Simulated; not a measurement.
## CuN3 (built on the sites of a database entry of Sb3Au): following an unstable mode

Which phase does CuN3 (built on the sites of a database entry of Sb3Au) fall into along its unstable mode, and how much energy does it gain?

Program: an electronic-structure code. Level of theory: DFT LDA, scalar-relativistic, plane waves, PAW. Results are calculated unless marked as measured.

The structure was built from a prototype and need not be the compound's stable phase.

## 1. The starting structure

Symmetry: Im-3m, No. 229, cubic system. Conventional cell: a = 3.898 Å, b = 3.898 Å, c = 3.898 Å, α = 90.00°, β = 90.00°, γ = 90.00°. Nearest to N lie 2 Cu at 1.95 Å and 4 N at 1.95 Å. Cu has 6 N at 1.95 Å nearest. Farther neighbours and most contacts between anions are not listed.

Coordinates:

```cif
data_structure
_symmetry_space_group_name_H-M 'P 1'
_symmetry_Int_Tables_number 1
_cell_length_a 3.3758
_cell_length_b 3.3758
_cell_length_c 3.3758
_cell_angle_alpha 109.471
_cell_angle_beta 109.471
_cell_angle_gamma 109.471
_cell_volume 29.61
loop_
_atom_site_label
_atom_site_type_symbol
_atom_site_fract_x
_atom_site_fract_y
_atom_site_fract_z
_atom_site_occupancy
N1 N 0.00000 0.50000 0.50000 1
N2 N 0.50000 0.00000 0.50000 1
N3 N 0.50000 0.50000 0.00000 1
Cu4 Cu 0.00000 0.00000 0.00000 1
```

## 2. Phonons on a q mesh

The cell comes from relaxations at this level that are not shown. Stability and thermal properties need the whole zone. Linear response on a 4×4×4 q mesh gives force constants as far as a supercell of that size would.

File input.yaml:

```yaml
crystal:
  lattice:
    - [-1.9490171051, 1.9490171051, 1.9490171051]
    - [1.9490171051, -1.9490171051, 1.9490171051]
    - [1.9490171051, 1.9490171051, -1.9490171051]
  atoms:
    - { symbol: "N", position: [0.0, 0.5, 0.5] }
    - { symbol: "N", position: [0.5, 0.0, 0.5] }
    - { symbol: "N", position: [0.5, 0.5, 0.0] }
    - { symbol: Cu, position: [0.0, 0.0, 0.0] }
kpoints:
  mp_grid: { grid: [16, 16, 16] }
hamiltonian:
  xc: lda
scf:
  occupations: { method: methfessel_paxton, width: 0.2 }
output:
  eigenvalues: true
phonons:
  method: dfpt
  qmesh: [4, 4, 4]
  temperatures: { t_max: 1000, t_step: 50 }
  qpath:
    path:
      - [[0.0, 0.0, 0.0], [0.5, -0.5, 0.5], [0.0, 0.0, 0.5], [0.0, 0.0, 0.0], [0.25, 0.25, 0.25], [0.5, -0.5, 0.5]]
      - [[0.25, 0.25, 0.25], [0.0, 0.0, 0.5]]
    npoints: 10
```

The run is started by

```bash
$ dft run input.yaml --threads 8 --pin off --max-ram 14336MiB --backend cpu --events-out ev --progress --plain --runs-dir out
```

Numbers of over 12 decimals in the logs are rounded to 6 here.

What it wrote:

```text
Engine: dft, x86_64-unknown-linux-gnu
Pseudopotentials: kind: paw
Pseudopotential: N, paw, valence charge 5, recommended cutoff 420 eV (normal), N.paw
Pseudopotential: Cu, paw, valence charge 19, recommended cutoff 420 eV (normal), Cu.paw
Functional definition: SPW92
  exchange = slater_x
  correlation = pw_c
Crystal: 4 atoms, lattice volume = 29.615 Å³
Basis set: ecut = 420 eV, 603 PW (Γ), exchange–correlation on 48×48×48 points (8 copies of the dense FFT grid, shifted against one another)
Bands: 21, of which v1, the nominal top of the filled ones, is band 17 counted from 1 (16 counted from 0)
Symmetry: 48 space group operations
k-points: 145 of 4096
Non-local potential: N, projectors of the file, l = 0: 2, l = 1: 2, l = 2: 1
Non-local potential: Cu, projectors of the file, l = 0: 3, l = 1: 2, l = 2: 3, l = 3: 1
PAW form: soft (Blöchl's): semilocal exchange-correlation on the pseudo side does not see the compensation charge
PAW frozen core: N, regenerated for the run's functional, and the local potential with it (the file was generated under x = pbe(κ = 0.804, μ = 0.219515), c = pbe(β = 0.066725))
PAW frozen core: Cu, regenerated for the run's functional, and the local potential with it (the file was generated under x = pbe(κ = 0.804, μ = 0.219515), c = pbe(β = 0.066725))
PAW one-centre angular grid: N, 110 points (default); XC on 64 Gauss nodes
PAW one-centre angular grid: Cu, 590 points (default); XC on 64 Gauss nodes
Initial density: superposition of atomic densities (neutral atoms: chi_scale 0, normalization atom), corrected by the library's trained network
Initial wavefunctions: pseudopotential atomic-orbital guess
Functional: x = slater, c = lda
SCF iter   1: F=—  HF=-7669.380858 eV  |F-HF|=—  |Δ(HF+E_count)|=         —  Δρ=2.99e-2  dr2=1.19e-1  ethr=1.77e-3  ⟨swp⟩=4.4  Hψ=11130  notcnv=0
preconditioner: auto → Kerker (q_TF=auto, 2.792 Å⁻¹)  [metal: Δε(μ)=0.018 eV  Ē_g=9.227 eV  σ=0.200 eV  W_gap=0.08  n_scr=12 (ndim 8)  ℏωp=34.8 eV  f_vac=0.000  D(μ)=1.60/eV (n_scr^D=12)]
SCF iter   2: F=—  HF=-7669.353854 eV  |F-HF|=—  |Δ(HF+E_count)|=   2.70e-2  S|Δr|=    0.00e0  Δρ=8.20e-3  dr2=9.99e-3  ethr=3.51e-4  ⟨swp⟩=2.2  Hψ=5831  notcnv=0  defer=2
SCF iter   3: F=—  HF=-7669.351547 eV  |F-HF|=—  |Δ(HF+E_count)|=   2.31e-3  S|Δr|=    0.00e0  Δρ=4.84e-3  dr2=3.41e-3  ethr=2.94e-5  ⟨swp⟩=1.0  Hψ=3043  notcnv=0  defer=2
SCF iter   4: F=—  HF=-7669.350390 eV  |F-HF|=—  |Δ(HF+E_count)|=   1.16e-3  S|Δr|=    0.00e0  Δρ=5.92e-4  dr2=5.94e-5  ethr=1.00e-5  ⟨swp⟩=2.2  Hψ=4672  notcnv=0  defer=2
SCF iter   5: F=—  HF=-7669.350443 eV  |F-HF|=—  |Δ(HF+E_count)|=   5.31e-5  S|Δr|=    0.00e0  Δρ=2.91e-4  dr2=1.65e-5  ethr=1.75e-7  ⟨swp⟩=2.2  Hψ=4772  notcnv=0  defer=2
SCF iter   6: F=—  HF=-7669.350438 eV  |F-HF|=—  |Δ(HF+E_count)|=   4.61e-6  S|Δr|=    0.00e0  Δρ=7.24e-5  dr2=8.50e-7  ethr=4.84e-8  ⟨swp⟩=2.3  Hψ=5001  notcnv=0  defer=2
SCF iter   7: F=—  HF=-7669.350441 eV  |F-HF|=—  |Δ(HF+E_count)|=   2.39e-6  S|Δr|=    0.00e0  Δρ=1.00e-5  dr2=2.25e-8  ethr=2.50e-9  ⟨swp⟩=2.0  Hψ=5293  notcnv=0  defer=2
SCF iter   8: F=—  HF=-7669.350441 eV  |F-HF|=—  |Δ(HF+E_count)|=  2.79e-10  S|Δr|=    0.00e0  Δρ=1.87e-6  dr2=4.32e-10  ethr=6.63e-11  ⟨swp⟩=2.6  Hψ=5586  notcnv=0  defer=2
SCF iter   9: F=-7669.350441 eV  HF=-7669.350441 eV  |F-HF|=0.00e0  |Δ(HF+E_count)|=  6.00e-11  S|Δr|=    0.00e0  Δρ=2.23e-7  dr2=5.98e-12  ethr=1.00e-12  ⟨swp⟩=4.2  Hψ=15099  notcnv=0
SCF 1 converged in 9 iterations: F = -7669.350441 eV  dr2 = 5.98e-12
  greatest PAW one-centre occupation: 1.000 electrons in one spin orbital (limit 2), on the Cu atom at site 3 (counted from 0), in its partial waves of l = 0
Initial density: read from a saved state, or passed on in memory by an earlier SCF of this step, an earlier step, the calling program or the single point that the run made first
iter 1 solved again at ethr=2.48e-8 eV; its pass at ethr=3.10e-3 eV (dr2=8.42e-6 eV) is discarded
SCF iter   1: F=—  HF=-7669.350441 eV  |F-HF|=—  |Δ(HF+E_count)|=         —  Δρ=4.80e-7  dr2=4.08e-11  ethr=2.48e-8  ⟨swp⟩=3.0  Hψ=20304  notcnv=0
eigensolver tolerance schedule: the retry pair's looser diagonalisation over-reported the residual by 206281.00 of it (diagonalisation noise at an unbounded share of the residual, at the tolerance the schedule requests for it); recorded, not acted on — ethr = c·dr2/N_el stays at c = 1.0e-1
preconditioner: auto → Kerker (q_TF=auto, 2.792 Å⁻¹)  [metal: Δε(μ)=0.012 eV  Ē_g=9.229 eV  σ=0.200 eV  W_gap=0.05  n_scr=12 (ndim 8)  ℏωp=34.8 eV  f_vac=0.000  D(μ)=1.45/eV (n_scr^D=12)]
SCF iter   2: F=—  HF=-7669.350441 eV  |F-HF|=—  |Δ(HF+E_count)|=   9.66e-8  S|Δr|=    0.00e0  Δρ=2.95e-7  dr2=1.47e-11  ethr=1.00e-12  ⟨swp⟩=3.0  Hψ=7050  notcnv=0
SCF iter   3: F=-7669.350441 eV  HF=-7669.350441 eV  |F-HF|=5.46e-12  |Δ(HF+E_count)|=  5.46e-12  S|Δr|=    0.00e0  Δρ=2.11e-7  dr2=7.85e-12  ethr=1.00e-12  ⟨swp⟩=2.5  Hψ=6918  notcnv=0
SCF 2 converged in 3 iterations: F = -7669.350441 eV  dr2 = 7.85e-12
phonons: the bands overlap, so this run is a metal and interpolates without the dipole-dipole term. If the crystal is really an insulator or semiconductor, its LO-TO splitting is missing
NSCF: frozen V_eff on 145 k-points
NSCF: frozen V_eff on 621 k-points
DFPT response loops at q = (0, 0, 0) (fractional): preconditioner auto → Kerker (q_TF=auto, 2.792 Å⁻¹) (partly filled bands, converged f_vac=0.000); β = 1.00, the filter's whole step (`scf.mixing.beta` (0.50) is not read by the response loops under this deck's `scf.mixing.preconditioner`; to damp them name `kerker` or `kerker_dos`, under which they read `scf.mixing.beta`, and type it under 1.00, their step now; both keys bind the ground state too); Broyden in place of MSR1
NSCF: frozen V_eff on 4352 k-points
DFPT response loops at q = (0, 0, 0.25) (fractional): mixed as the last ones told, above
NSCF: frozen V_eff on 2196 k-points
DFPT response loops at q = (0, 0, -0.5) (fractional): mixed as the last ones told, above
NSCF: frozen V_eff on 8192 k-points
DFPT response loops at q = (0, 0.25, 0.25) (fractional): mixed as the last ones told, above
NSCF: frozen V_eff on 2096 k-points
DFPT response loops at q = (0.25, 0.25, 0.25) (fractional): mixed as the last ones told, above
NSCF: frozen V_eff on 2320 k-points
DFPT response loops at q = (0.25, 0.25, -0.25) (fractional): mixed as the last ones told, above
NSCF: frozen V_eff on 4352 k-points
DFPT response loops at q = (0.25, -0.5, -0.5) (fractional): mixed as the last ones told, above
NSCF: frozen V_eff on 1242 k-points
DFPT response loops at q = (-0.5, -0.5, -0.5) (fractional): mixed as the last ones told, above
SCF converged after 9 iterations
Stability not checked: this state was not tested for a lower state beside it, because cold or Methfessel-Paxton smearing, or corrected tetrahedra, fill the levels in a way that the test cannot read (fill_not_monotonic; see scf.lower_state_search)
Free energy (F): -7669.350441 eV
Harris-Foulkes:  -7669.350441 eV  (|F-HF|=0.00e0)
Internal energy: -7669.352374 eV  (E = F + TS)
E sigma→0 (E₀):  -7669.350924 eV
Entropy (-TS):   0.001933 eV (0.483 meV/atom)
Fermi energy:    13.532853 eV
--- Per-component energies (eV) ---
  E_band       = -361.905468
  E_kinetic    = 671.675867
  E_local      = -4945.697957  (includes V_loc(G=0)·N_el)
  E_nonlocal   = 529.215317
  E_hartree    = 2105.297302
  E_xc         = -265.432884
  E_vxc        = -340.739078  (∫ρ·V_xc dr)
  E_paw        = -1932.138036  (= ΣΔE_a)
  E_vpaw       = -486.954915  (= ΣTr[D̂ρ^β])
  E_aug_tail   = 0.000605  (compensation charges beyond the density's cutoff)
  E_ewald      = -3832.962380
  E_core_change = 0.689792  (= ΣΔE_core)
  E_smearing   = 0.001933  (= −TS)
  E_closure    = 0.000000  (closes the sum)
  Σ components = -7669.350441   (vs F -7669.350441, Δ=0.00e0)
--- Band table (eV; the first three rows and the last of 145) ---
  k-point 0: bands = [... 13 lower, 10.4793, 10.4793, 10.4793, 10.8527, 10.8527, 18.4344, 18.4344, 18.4344]
  k-point 1: bands = [... 13 lower, 9.9060, 10.1071, 10.4674, 11.1187, 11.4823, 18.3097, 18.3200, 18.4380]
  k-point 2: bands = [... 13 lower, 9.7181, 9.7990, 10.4292, 11.4045, 12.3033, 17.9456, 17.9901, 18.4475]
  k-point 144: bands = [... 13 lower, 10.6203, 10.6203, 12.2639, 12.2639, 12.2639, 18.7322, 18.7322, 18.7322]
--- Phonons (Γ-DFPT): 3 representative perturbations + reference (Σ response iterations 9) ---
  ASR residual: 7.989e-5 → 0.000e0 eV/Å²; symmetrization residual: 1.274e-6 eV/Å²
  ASR residual per site (eV/Å²): 5.57e-5 5.57e-5 5.57e-5 7.99e-5
  Γ frequencies (cm⁻¹): -1166.60 -1166.60 -1166.60 0.00 0.00 0.00 398.99 398.99 398.99 635.88 635.88 635.88
--- Phonons (arbitrary-q DFPT): 8 irreducible q on the 4×4×4 mesh ---
  q = [0.0000, 0.0000, 0.0000] (star 1, of the zone-centre solve; hermiticity 6.62e-8, symmetrization 5.05e-14): -1166.60 -1166.60 -1166.60 -0.00 0.00 0.00 398.99 398.99 398.99 635.88 635.88 635.88
  q = [0.0000, 0.0000, 0.2500] (star 12, 7 solved perturbations in 13200 linear systems a pass and spin channel, the states on 2176 of 4096 k-point pairs; hermiticity 1.34e-7, symmetrization 1.59e-13): -1100.62 -514.07 -507.66 141.39 143.90 238.16 375.75 378.46 384.35 514.14 601.71 634.20
  q = [0.0000, 0.0000, -0.5000] (star 6, 7 solved perturbations in 6732 linear systems a pass and spin channel, the states on 1098 of 4096 k-point pairs; hermiticity 1.03e-7, symmetrization 4.61e-9): -1071.47 167.79 195.83 233.81 243.47 306.16 337.23 345.14 366.31 416.29 556.87 632.29
  q = [0.0000, 0.2500, 0.2500] (star 24, 7 solved perturbations in 24832 linear systems a pass and spin channel, the states on 4096 of 4096 k-point pairs; hermiticity 7.69e-8, symmetrization 6.63e-14): -519.83 -515.15 183.33 193.53 263.55 283.33 325.06 374.42 378.12 439.10 512.09 639.51
  q = [0.2500, 0.2500, 0.2500] (star 2, 3 solved perturbations in 2226 linear systems a pass and spin channel, the states on 1048 of 4096 k-point pairs; hermiticity 1.50e-8, symmetrization 4.81e-13): 200.42 200.42 200.42 207.12 207.12 207.12 396.94 396.94 396.94 402.43 402.43 634.13
  q = [0.2500, 0.2500, -0.2500] (star 6, 7 solved perturbations in 7096 linear systems a pass and spin channel, the states on 1160 of 4096 k-point pairs; hermiticity 1.12e-7, symmetrization 8.88e-14): -1114.59 -1114.59 180.02 180.02 260.54 262.60 306.31 360.02 360.02 469.46 630.55 630.55
  q = [0.2500, -0.5000, -0.5000] (star 12, 7 solved perturbations in 13200 linear systems a pass and spin channel, the states on 2176 of 4096 k-point pairs; hermiticity 1.54e-7, symmetrization 7.66e-8): -1082.73 -519.88 -507.42 224.85 239.97 240.25 329.24 334.35 361.98 508.45 586.64 629.99
  q = [-0.5000, -0.5000, -0.5000] (star 1, 3 solved perturbations in 1319 linear systems a pass and spin channel, the states on 621 of 4096 k-point pairs; hermiticity 9.14e-8, symmetrization 9.04e-9): -1080.51 -1080.51 -1080.51 214.99 214.99 214.99 335.16 335.16 335.16 629.65 629.65 629.65
  sum rule: each row above includes the acoustic sum rule's correction from the zone centre's row sums; it moved no ω² by more than (1.04 cm⁻¹)²
  mesh force constants: q→R imaginary residual 3.06e-18; ASR residual 7.989e-5 → 0.000e0 eV/Å²; symmetrization residual 2.132e-14 eV/Å²
  interpolated dispersion: 62 rows × 12 modes
  density of states and harmonic sums: on the 24×24×24 q-mesh, interpolated from the force constants of a 4×4×4 supercell (no non-analytic term)
  largest difference from the sums on the solved wave vectors: F 4.51e-2 eV, S 6.64e-5 and C_V 2.13e-5 eV/K
  zero-point energy: 0.221642 eV/cell   skipped modes (ω ≤ 0): 863, of them read as no rigid motion or as one in doubt: 860 (2.049e0 modes/cell left out, lowest -1166.60 cm⁻¹)   left out of the sums: 1.71e-1 of the cell's modes: C_V's classical limit lies that fraction below 3 k_B per atom; for a crystal, a wire or a layer, F and S can be off by more, and a phonons.interpolated_qmesh denser along its periods is the remedy for the sampling
```

Wall time 12 min (8 threads of Intel Xeon Platinum 8259CL at 2.50GHz (Skylake/Cascade Lake), shared host); peak memory 6.7 GiB.

This step gave:

| Property | Result |
| --- | --- |
| volume per atom | 7.404 Å³ |
| gap on the k-mesh | 0 eV |
| sum-rule residual before enforcement | 7.99e-5 eV/Å² |
| lowest frequency on the path | -1167 cm⁻¹ |
| point group | m-3m |
| highest frequency on the path or at a solved wavevector | 645.4 cm⁻¹ |
| highest optical mode at the zone centre (no LO-TO term) | 635.9 cm⁻¹ |
| lowest optical zone-centre mode | -1167 cm⁻¹ |
| lowest mode on the q mesh (acoustic modes at Γ apart) | -1167 cm⁻¹ |

Frequencies (cm⁻¹) solved at each irreducible wavevector; negative means imaginary. Frequencies by wavevector, by row:

```csv
q in reciprocal lattice units,star,mode 1,mode 2,mode 3,mode 4,mode 10,mode 11,mode 12
0 0 0,1,-1167,-1167,-1167,0,635.9,635.9,635.9
0 0 0.25,12,-1101,-514.1,-507.7,141.4,514.1,601.7,634.2
0 0 -0.5,6,-1072,167.8,195.8,233.8,416.3,556.9,632.3
0 0.25 0.25,24,-519.8,-515.1,183.3,193.5,439.1,512.1,639.5
0.25 0.25 0.25,2,200.4,200.4,200.4,207.1,402.4,402.4,634.1
0.25 0.25 -0.25,6,-1115,-1115,180,180,469.5,630.5,630.5
0.25 -0.5 -0.5,12,-1083,-519.9,-507.4,224.8,508.4,586.6,630
-0.5 -0.5 -0.5,1,-1080,-1080,-1080,215,629.6,629.6,629.6
```

Interpolated from a 4×4×4 q mesh. The phonon branches at the labelled points (cm⁻¹):

```
    point  branch 1  branch 2  branch 3  branch 4  branch 9  branch 10  branch 11  branch 12
        Γ     -1167     -1167     -1167         0       399        636        636        636
  halfway     -1115     -1115       180       180       360        470        630        630
        H     -1080     -1080     -1080       215       335        630        630        630
  halfway     -1083      -520      -507       225       362        508        587        630
        N     -1072       168       196       234       366        416        557        632
  halfway     -1101      -514      -508       141       384        514        602        634
        Γ     -1167     -1167     -1167         0       399        636        636        636
  halfway      -500      -500      -494       169       383        514        514        645
        P       200       200       200       207       397        402        402        634
  halfway      -515      -515      -503       227       362        509        509        634
        H     -1080     -1080     -1080       215       335        630        630        630
jump to P       200       200       200       207       397        402        402        634
  halfway      -511       167       181       204       394        409        473        639
        N     -1072       168       196       234       366        416        557        632
```

Symmetry leaves 8 wavevectors to solve. The lowest mode among them, the acoustic zeros apart, lies at Γ and is imaginary, 1166.6i cm⁻¹, so the energy falls along it.

## 3. The mode frozen in, largest atomic shift 0 Å

The mode followed lies at Γ with frequency 1166.6i cm⁻¹ and is 3-fold degenerate, the softest among the wavevectors solved. At small amplitude the distorted cell has space group no. 119 by a symmetry search on the positions. The undistorted cell that holds it gives the zero of energy on the same k mesh.

input.yaml, the sections that differ from step 2:

```yaml
output:
  forces: true
  stress: true
  eigenvalues: true
# crystal, kpoints, hamiltonian, scf: as in step 2
# phonons: removed
```

What it wrote:

```text
[...]
Crystal: 4 atoms, lattice volume = 29.615 Å³
Basis set: ecut = 420 eV, 603 PW (Γ)
Bands: 21, of which v1, the nominal top of the filled ones, is band 17 counted from 1 (16 counted from 0)
Symmetry: 48 space group operations
[...]
k-points: 145 of 4096
[...]
--- Band table (eV; the first three rows and the last of 145) ---
  k-point 0: bands = [... 13 lower, 10.4794, 10.4794, 10.4794, 10.8527, 10.8527, 18.4345, 18.4345, 18.4345]
  k-point 1: bands = [... 13 lower, 9.9060, 10.1071, 10.4674, 11.1187, 11.4823, 18.3098, 18.3201, 18.4381]
  k-point 2: bands = [... 13 lower, 9.7181, 9.7990, 10.4293, 11.4045, 12.3033, 17.9457, 17.9901, 18.4476]
  k-point 144: bands = [... 13 lower, 10.6203, 10.6203, 12.2639, 12.2639, 12.2639, 18.7323, 18.7323, 18.7323]
[key lines of the parts left out:]
SCF converged after 7 iterations
Free energy (F): -7669.350439 eV
Fermi energy:    13.532886 eV
P = ⅓ Tr σ = -0.0091 GPa (-0.091 kbar)
```

Wall time 1.2 s (8 threads); peak memory 0.45 GiB; 6.2 s of CPU time.

This step gave:

```
pressure                         : -0.009061 GPa
energy from the undistorted cell : 0 meV/atom
```

The run ends at a pressure of -0.01 GPa.

## 4. The mode frozen in, largest atomic shift 0.32 Å

The atoms are moved along the unstable eigenvector, the largest shift by 0.32 Å, with the cell fixed.

Edit input.yaml of step 3 so:

```diff
@@ -6,5 +6,5 @@
   atoms:
-    - { symbol: "N", position: [0.0, 0.5, 0.5] }
+    - { symbol: "N", position: [0.0820926607, 0.5, 0.5820926607] }
     - { symbol: "N", position: [0.5, 0.0, 0.5] }
-    - { symbol: "N", position: [0.5, 0.5, 0.0] }
+    - { symbol: "N", position: [0.4179073393, 0.5, -0.0820926607] }
     - { symbol: Cu, position: [0.0, 0.0, 0.0] }
@@ -20 +20,5 @@
   eigenvalues: true
+  write_density: true
+  write_potential: true
+  elf: true
+  volumetric_format: npy
```

What it wrote:

```text
[...]
Crystal: 4 atoms, lattice volume = 29.615 Å³
Basis set: ecut = 420 eV, 603 PW (Γ)
Bands: 21, of which v1, the nominal top of the filled ones, is band 17 counted from 1 (16 counted from 0)
Symmetry: 8 space group operations
[...]
k-points: 349 of 4096 (time reversal used)
[...]
--- Band table (eV; the first three rows and the last of 349) ---
  k-point 0: bands = [... 13 lower, 10.4134, 11.1530, 11.1530, 11.4597, 11.7642, 17.7752, 17.7752, 20.7289]
  k-point 1: bands = [... 13 lower, 10.1511, 10.8392, 11.1396, 11.7157, 12.0762, 17.7142, 17.7828, 20.8575]
  k-point 2: bands = [... 13 lower, 10.0705, 10.4758, 11.0986, 12.0599, 12.6430, 17.5254, 17.8085, 21.2024]
  k-point 348: bands = [... 13 lower, 10.3445, 11.0030, 11.9414, 13.2134, 13.2134, 17.9379, 17.9379, 22.0439]
[key lines of the parts left out:]
SCF converged after 8 iterations
Free energy (F): -7671.227966 eV
Fermi energy:    13.691479 eV
P = ⅓ Tr σ = 14.8302 GPa (148.302 kbar)
```

The job ended after 4.5 s (8 threads; peak memory 0.63 GiB; 31 s of CPU time).

Numbers from this step:

```
pressure                         : 14.83 GPa
energy from the undistorted cell : -469.3 meV/atom
```

The energy, extrapolated to zero smearing, is -469.34 meV/atom against the undistorted cell.

The run ends at a pressure of 14.83 GPa, with forces up to 1.3 eV/Å.

(Continued in part 2 of 3.)

[Logs are printed without paths, hosts, clocks, repeated set-up lines and the standing remarks that a program may print on its own settings, such as how far it seeks lower states.]

[Hosts, paths, dates, database ids (printed as entryN), source tags and the programs' standing remarks are cut or masked in the printed files.]
